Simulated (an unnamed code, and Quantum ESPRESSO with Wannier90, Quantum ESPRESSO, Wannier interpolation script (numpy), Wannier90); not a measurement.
**free-standing triangular Nb monolayer, spacing 2.74 A in the unnamed code and in Quantum ESPRESSO with Wannier90**

Aim: run one cell of free-standing triangular Nb monolayer, spacing 2.74 A through two programs and see how far the Hall conductivities agree.

Method: PBE, plane waves, spinors with spin–orbit coupling; Wannier interpolation, in the unnamed code, and Quantum ESPRESSO with Wannier90.

Most raw output is cut from this account.

## 1. Set-up

The cell holds 1 atom: 1 Nb. Its edges and angles: a = 2.740 Å, b = 2.740 Å, c = 14.000 Å, α = 90.0°, β = 90.0°, γ = 120.0°. model lattice. Vacuum lies along c.

 

## 2. The state with spin–orbit coupling, the unnamed code

Without spin–orbit coupling the anomalous Hall conductivity of a collinear magnet vanishes, so the run uses two-component states. It also sets the energy scale for the windows of the Wannier step. With the coupling on, the direction of the moments lowers the symmetry and decides which components may be finite. A path through the zone is solved too, as a test for the model.

Starting order: parallel moments, majority spin along (0.00, 0.00, 1.00).

input.yaml reads:

```yaml
crystal:
  lattice:
    - [2.74, 0.0, 0.0]
    - [-1.37, 2.37291, 0.0]
    - [0.0, 0.0, 14.0]
  atoms:
    - { symbol: Nb, position: [0.0, 0.0, 0.5], spin: 1.0, spin_axis: [0.0, 0.0, 1.0] }
kpoints:
  mp_grid: { grid: [9, 9, 1] }
  band_path:
    path:
      - [0.0, 0.0, 0.0]
      - [0.4999999689, 4.15e-08, 0.0]
      - [0.3333333126, 0.3333333955, 0.0]
      - [0.0, 0.0, 0.0]
    npoints: 15
scf:
  occupations: { method: fermi_dirac, width: 0.05 }
  n_extra_bands: 15
  max_iter: 120
hamiltonian:
  xc: pbe
  pseudopotentials: { kind: nc_fr }
magnetization:
  noncollinear: true
  spin_orbit: true
basis:
  ecutwfc: 890.0
output:
  write_bands: true
  eigenvalues: true
checkpoint:
  write: ck
```

Command:

```sh
$ dft run input.yaml --threads 2 --pin off --max-ram 6144MiB --backend cpu --events-out ev --progress --plain --runs-dir out
```

Run time: 36 s. Hardware: 2 threads of Arm Neoverse V2, shared host; peak memory 0.65 GiB; 71 s of CPU time.

This step gave:

| Quantity | Value |
| --- | --- |
| Fermi energy | -0.08227 eV |
| magnetization | 0 μB |

The moments are lost.

The cutoff lies under the one recommended for these potentials, to save time; total energies need not be converged at it.

## 3. The Wannier set

The dense sums are done on a tight-binding model made from this coarse mesh. The frozen window covers the Fermi energy, where the model has to be best; the outer window reaches high to give the trial orbitals states to project on.

Trial orbitals: Nb 5s, Nb 5p and Nb 4d (18 spinor functions). The windows are counted from the Fermi energy of the run before: outer to 38.0 eV above it, frozen to 3.0 eV.

input.yaml, the sections that differ from step 2:

```yaml
kpoints:
  mp_grid: { grid: [9, 9, 1] }
checkpoint:
  read: ck
  post_process_only: true
output:
  wannier:
    kmesh: [6, 6, 1]
    projections:
      - { species: Nb, l: s, shell: 5 }
      - { species: Nb, l: p, shell: 5 }
      - { species: Nb, l: d, shell: 4 }
    seedname: w
    disentanglement: { window: [-4.63, 37.92], frozen_window: [-4.63, 2.92] }
# crystal, scf, hamiltonian, magnetization, basis: as in step 2
```

Elapsed: 2.6 min, on 2 threads; peak memory 1.1 GiB.

The run warns that some states missed the solver's threshold; the test on the path below shows whether that reached the model.

The run wrote the overlaps, projections and energies for the next step.

## 4. Interpolation on dense meshes

The spin Berry curvature peaks sharply where spin–orbit coupling splits states near the Fermi energy, so the sum is repeated on finer meshes, and a temperature smooths the occupation step.

A script picks the subspace from the projections, lowers the spread by a short descent, and takes spin and orbital operators from the orthonormalised projections. Pairs of states closer than 0.02 eV are damped in the spin and orbital sums (the key broadening serves the optics alone). Meshes are rounded to multiples of the Wannier mesh, and the results are averaged over the point group, which imposes its zeros and equalities. The tops of the windows are set anew from the energies on the Wannier mesh. The cell holds 14.0 Å along the normal, vacuum included. Logs give S/cm of that cell; tables and results give the sheet's conductance, and components with a current or field along the normal have no meaning. The axis is that of the majority spin, which the programs print as a positive magnetization.

berry.in reads:

```
seed = w
model = projections
fermi_energy = -0.08227
temperature = 100
threads = 2
electrons = 5
meshes = 66 66 1  150 150 1  222 222 1
reduce_mesh = true
outer_window = -4.63 37.90
frozen_window = -4.63 2.92
subspace_iterations = 15
spread_steps = 150
start = atomic
broadening = 0.2
bands_file = bands.tsv
path = 0 0 0  0.49999997 4.15e-08 0  0.33333331 0.3333334 0  0 0 0
check_window = 1.5
```

Command:

```sh
$ python berry.py berry.in
```

It took 9.2 s on 2 threads; peak memory 0.39 GiB; 13 s of CPU time.

Counting electrons on the dense mesh moves the Fermi energy by +51 meV from the typed one; the mesh and smearing of the self-consistent run and the miss of the model all enter. All sums of the script use the moved value.

The model follows the run's bands within 1.5 eV of the Fermi energy to 11 meV r.m.s. and 33 meV at worst, inside the 50 and 400 meV that were set as limits.

On the meshes from coarse to fine the spin Hall component z:xy at 100 K reads -0.696, -0.621 and -0.592 (hbar/e) e²/h. The last step changes it by about 5 %.

T = 100 K, mesh [222, 222, 1]. Table of spin Hall conductivity, z:xy by shift of the Fermi energy, zero at the neutral filling:

shift of the Fermi energy (eV), spin Hall conductivity, z:xy ((hbar/e) e²/h) and a bar from the least value:
```
    -1.50       0.19 #############
    -1.40       0.69 #################
    -1.35       2.22 ##############################
    -1.25       0.65 #################
    -1.20       0.34 ##############
    -1.10       0.15 ############
    -1.00       0.08 ############
    -0.95       0.06 ###########
    -0.85       0.00 ###########
    -0.75      -0.09 ##########
    -0.70      -0.20 #########
    -0.60      -1.28 
    -0.55      -0.96 ###
    -0.45      -0.20 #########
    -0.35       0.07 ############
    -0.30      -0.21 #########
    -0.20      -0.43 #######
    -0.10      -1.08 ##
    -0.05      -1.02 ##
     0.00      -0.59 ######
     0.05      -0.41 #######
     0.10      -0.35 ########
     0.20      -0.33 ########
     0.30      -0.41 ########
     0.35      -0.52 #######
     0.45      -1.05 ##
     0.55      -1.02 ##
     0.60      -0.90 ###
     0.70      -0.41 ########
     0.75      -0.31 ########
     0.85      -0.20 #########
     0.95      -0.12 ##########
     1.00      -0.09 ##########
     1.10      -0.03 ###########
     1.20       0.05 ###########
     1.25       0.11 ############
     1.35       0.43 ###############
     1.40       0.61 ################
     1.50       1.12 #####################
```

## 5. SCF on spinors, Quantum ESPRESSO

The second program starts from the same cell and the same pattern of moments (typed as fractions of the valence charge, somewhat larger).

Starting order: parallel moments, majority spin along (0.00, 0.00, 1.00).

scf.in reads:

```
&control
  calculation = 'scf', prefix = 'w', outdir = './tmp', pseudo_dir = './pseudo'
/
&system
  ibrav = 0, nat = 1, ntyp = 1
  ecutwfc = 70
  occupations = 'smearing', smearing = 'fd', degauss = 0.003675
  nbnd = 29
  noncolin = .true., lspinorb = .true.
  starting_magnetization(1) = 0.115, angle1(1) = 0.0000, angle2(1) = 0.0000
/
&electrons
  conv_thr = 1e-09, mixing_beta = 0.4, mixing_mode = 'plain', electron_maxstep = 100
/
CELL_PARAMETERS angstrom
 2.74000000 0.00000000 0.00000000
 -1.37000000 2.37291000 0.00000000
 0.00000000 0.00000000 14.00000000
ATOMIC_SPECIES
 Nb 1.0 Nb.upf
ATOMIC_POSITIONS crystal
 Nb 0.00000000 0.00000000 0.50000000
K_POINTS automatic
 9 9 1 0 0 0
```

Command:

```sh
$ OMP_NUM_THREADS=1 mpirun -n 2 pw.x -nk 2 -in scf.in > scf.out
```

This step gave:

```yaml
fermi_energy: -0.082 eV
magnetization: 0, 0, 0 μB
absolute_magnetization: 0 μB
```

The moments are lost.

## 6. Non-self-consistent run

This interface needs every point of a uniform mesh, without symmetry, and many empty states for the outer window.

nscf.in reads:

```
&control
  calculation = 'nscf', prefix = 'w', outdir = './tmp', pseudo_dir = './pseudo', verbosity = 'low'
/
&system
  ibrav = 0, nat = 1, ntyp = 1
  ecutwfc = 70
  occupations = 'smearing', smearing = 'fd', degauss = 0.003675
  nbnd = 89
  noncolin = .true., lspinorb = .true.
  starting_magnetization(1) = 0.115, angle1(1) = 0.0000, angle2(1) = 0.0000
  nosym = .true., noinv = .true.
/
&electrons
  conv_thr = 1e-09, mixing_beta = 0.4, mixing_mode = 'plain', electron_maxstep = 100, diago_full_acc = .true.
/
CELL_PARAMETERS angstrom
 2.74000000 0.00000000 0.00000000
 -1.37000000 2.37291000 0.00000000
 0.00000000 0.00000000 14.00000000
ATOMIC_SPECIES
 Nb 1.0 Nb.upf
ATOMIC_POSITIONS crystal
 Nb 0.00000000 0.00000000 0.50000000
K_POINTS crystal
36
 0.0000000000 0.0000000000 0.0000000000 0.02777778
 0.0000000000 0.1666666667 0.0000000000 0.02777778
 0.0000000000 0.3333333333 0.0000000000 0.02777778
 ... (the rest of the uniform mesh)
```

Command:

```sh
$ OMP_NUM_THREADS=1 mpirun -n 2 pw.x -nk 2 -in nscf.in > nscf.out
```

Hardware: 2 MPI ranks.

## 7. Overlaps, projections and spin matrices

Overlaps between neighbouring points give spreads and the position operator; the spin matrices serve the spin current.

pw2wan.in reads:

```
&inputpp
  outdir = './tmp', prefix = 'w', seedname = 'w'
  write_mmn = .true., write_amn = .true., write_spn = .true., spn_formatted = .true.
/
```

Command:

```sh
$ OMP_NUM_THREADS=1 mpirun -n 2 pw2wannier90.x -in pw2wan.in > pw2wannier90.out
```

## 8. Wannier90

Wannier90 first disentangles the subspace, then fixes the gauge.

w.win reads:

```
num_wann = 18
num_bands = 81
exclude_bands = 1-8
dis_win_max = 30.52
dis_froz_max = 2.92
dis_num_iter = 200
dis_conv_tol = 1e-7
dis_mix_ratio = 0.8
num_iter = 200
conv_tol = 1e-6
conv_window = 4
num_print_cycles = 50
guiding_centres = true
spinors = true
spn_formatted = true
write_u_matrices = true
begin projections
f=0.000000,0.000000,0.500000:s;p;d
end projections
begin unit_cell_cart
ang
 2.74000000 0.00000000 0.00000000
 -1.37000000 2.37291000 0.00000000
 0.00000000 0.00000000 14.00000000
end unit_cell_cart
begin atoms_frac
Nb 0.00000000 0.00000000 0.50000000
end atoms_frac
mp_grid = 6 6 1
begin kpoints
 0.0000000000 0.0000000000 0.0000000000
 0.0000000000 0.1666666667 0.0000000000
 0.0000000000 0.3333333333 0.0000000000
 ... (the rest of the uniform mesh)
end kpoints
```

Command:

```sh
$ OMP_NUM_THREADS=1 mpirun -n 2 wannier90.x w > wannier90.out
```

Wannier90's subspace iteration was stopped at its cap, which is common practice; the check of the interpolation is the first test of the model.

Numbers from this step:

* gauge-invariant spread: 21.10 Å²
* diagonal spread: 0.03713 Å²
* off-diagonal spread: 4.731 Å²
* total spread: 25.87 Å²

Interpolated by postw90 (geninterp) along a path through the zone, the model misses the run's bands near the Fermi energy by 11 meV r.m.s. (45 meV at most).

## 9. Interpolation on dense meshes

The same sums are made on Wannier90's model.

A script takes Wannier90's subspace and gauge as they are, with no iterations of its own, and reads the exact spin matrices. Pairs of states closer than 0.02 eV are damped in the spin and orbital sums (the key broadening serves the optics alone). Meshes are rounded to multiples of the Wannier mesh, and the results are averaged over the point group, which imposes its zeros and equalities. The key l_leaves_out drops the listed p shells from the orbital operator. The cell holds 14.0 Å along the normal, vacuum included. Logs give S/cm of that cell; tables and results give the sheet's conductance, and components with a current or field along the normal have no meaning. The axis is that of the majority spin, which the programs print as a positive magnetization.

berry.in reads:

```
seed = w
model = wannier90
reduce_mesh = true
fermi_energy = -0.08201
temperature = 100
threads = 2
electrons = 5
meshes = 66 66 1  150 150 1  222 222 1
outer_window = -4.68 30.52
frozen_window = -4.68 2.92
l_leaves_out = 2  # p shells of the metals
broadening = 0.1
```

Command:

```sh
$ python berry.py berry.in
```

Run time: 4.8 s. Hardware: 2 threads; peak memory 0.2 GiB; 8.3 s of CPU time.

Counting electrons on the dense mesh moves the Fermi energy by +52 meV from the typed one; the mesh and smearing of the self-consistent run and the miss of the model all enter. All sums of the script use the moved value.

The model follows the run's bands within 1.5 eV of the Fermi energy to 11 meV r.m.s. and 45 meV at worst, inside the 50 and 400 meV that were set as limits.

On the meshes from coarse to fine the spin Hall component z:xy at 100 K reads -0.703, -0.606 and -0.586 (hbar/e) e²/h. The last step changes it by about 3 %.

## 10. The two chains compared

Potentials: norm-conserving in the unnamed code, norm-conserving in Quantum ESPRESSO (the same PseudoDojo files). Cutoffs 890 and 952.4 eV, self-consistent meshes 9×9×1 and 9×9×1, smearing 0.05 and 0.05 eV.

| quantity | unnamed code | Quantum ESPRESSO |
| --- | --- | --- |
| spin Hall conductivity ((hbar/e) e²/h) | -0.592 | -0.586 |
| miss along the path near the Fermi energy, r.m.s. (eV) | 0.01055 | 0.0112 |

The runs together. The spin Hall conductivity by shift of the Fermi energy, zero at the neutral filling; values in (hbar/e) e²/h:

| shift of the Fermi energy (eV) | unnamed code | Quantum ESPRESSO |
| --- | --- | --- |
| -1.50 | 0.19 | 0.229 |
| -1.35 | 2.22 | 2.44 |
| -1.20 | 0.345 | 0.298 |
| -1.05 | 0.112 | 0.108 |
| -0.95 | 0.056 | 0.045 |
| -0.80 | -0.036 | -0.031 |
| -0.65 | -0.567 | -0.503 |
| -0.50 | -0.392 | -0.361 |
| -0.35 | 0.069 | 0.189 |
| -0.20 | -0.433 | -0.448 |
| -0.05 | -1.02 | -0.993 |
| 0.00 | -0.592 | -0.586 |
| 0.05 | -0.415 | -0.423 |
| 0.20 | -0.326 | -0.346 |
| 0.35 | -0.516 | -0.596 |
| 0.50 | -1.05 | -1.10 |
| 0.65 | -0.574 | -0.622 |
| 0.80 | -0.245 | -0.289 |
| 0.95 | -0.124 | -0.165 |
| 1.05 | -0.063 | -0.102 |
| 1.20 | 0.046 | 0.012 |
| 1.35 | 0.429 | 0.428 |
| 1.50 | 1.12 | 1.13 |

## 11. A check by hand

The log gives -162.2 (ħ/e) × S/cm for a cell 14.00 Å high. A sheet's conductance is that value times the height: -162.2 S/cm × 14.00×10⁻⁸ cm = -2.271×10⁻⁵ S. One quantum is e²/h = 3.874×10⁻⁵ S, so the sheet carries -0.586 (ħ/e) × e²/h, whatever the vacuum.

## 12. Summary of results

```yaml
spin_hall_conductivity_dft: -0.592 (hbar/e) e²/h
spin_hall_conductivity_quantum_espresso: -0.586 (hbar/e) e²/h
```

What this shows: The spin Hall conductivities, -0.592 and -0.586, differ by 1.0 % of the larger, which lies inside the last mesh step of the sums (0.029), so no difference between the programs is shown. Over the scan the two curves (z:xy) lie furthest apart at a shift of -1.35 eV (2.22 against 2.44), which is 9.1 % of the larger curve's peak. Both models are summed by one script on like meshes, so this tests the states and the Wannier functions, not the sum. The spin operators differ too: projected for the unnamed code, exact for Quantum ESPRESSO. Only the intrinsic part is computed; wherever there are carriers, scattering adds side-jump and skew parts of either sign. The typed moments were lost or fell under 0.15 μB, so the values are those of a state taken as non-magnetic. The atoms were not relaxed.

[Logs and program files are shortened in this print: banners, set-up blocks, solver, clock and traceback lines can be left out without a mark of their own.]

[Logs are printed without paths, hosts, clocks, repeated set-up lines and the standing remarks that a program may print on its own settings, such as how far it seeks lower states.]

[Hosts, paths, dates, database ids (printed as entryN), source tags and the programs' standing remarks are cut or masked in the printed files.]

[Where a cell is said to come from a database of computed structures, the database is the Materials Project.]

[Lattice constants of own cells that a recipe calls measured were typed without a cited source.]

[This study's Quantum ESPRESSO runs used version 7.5.]
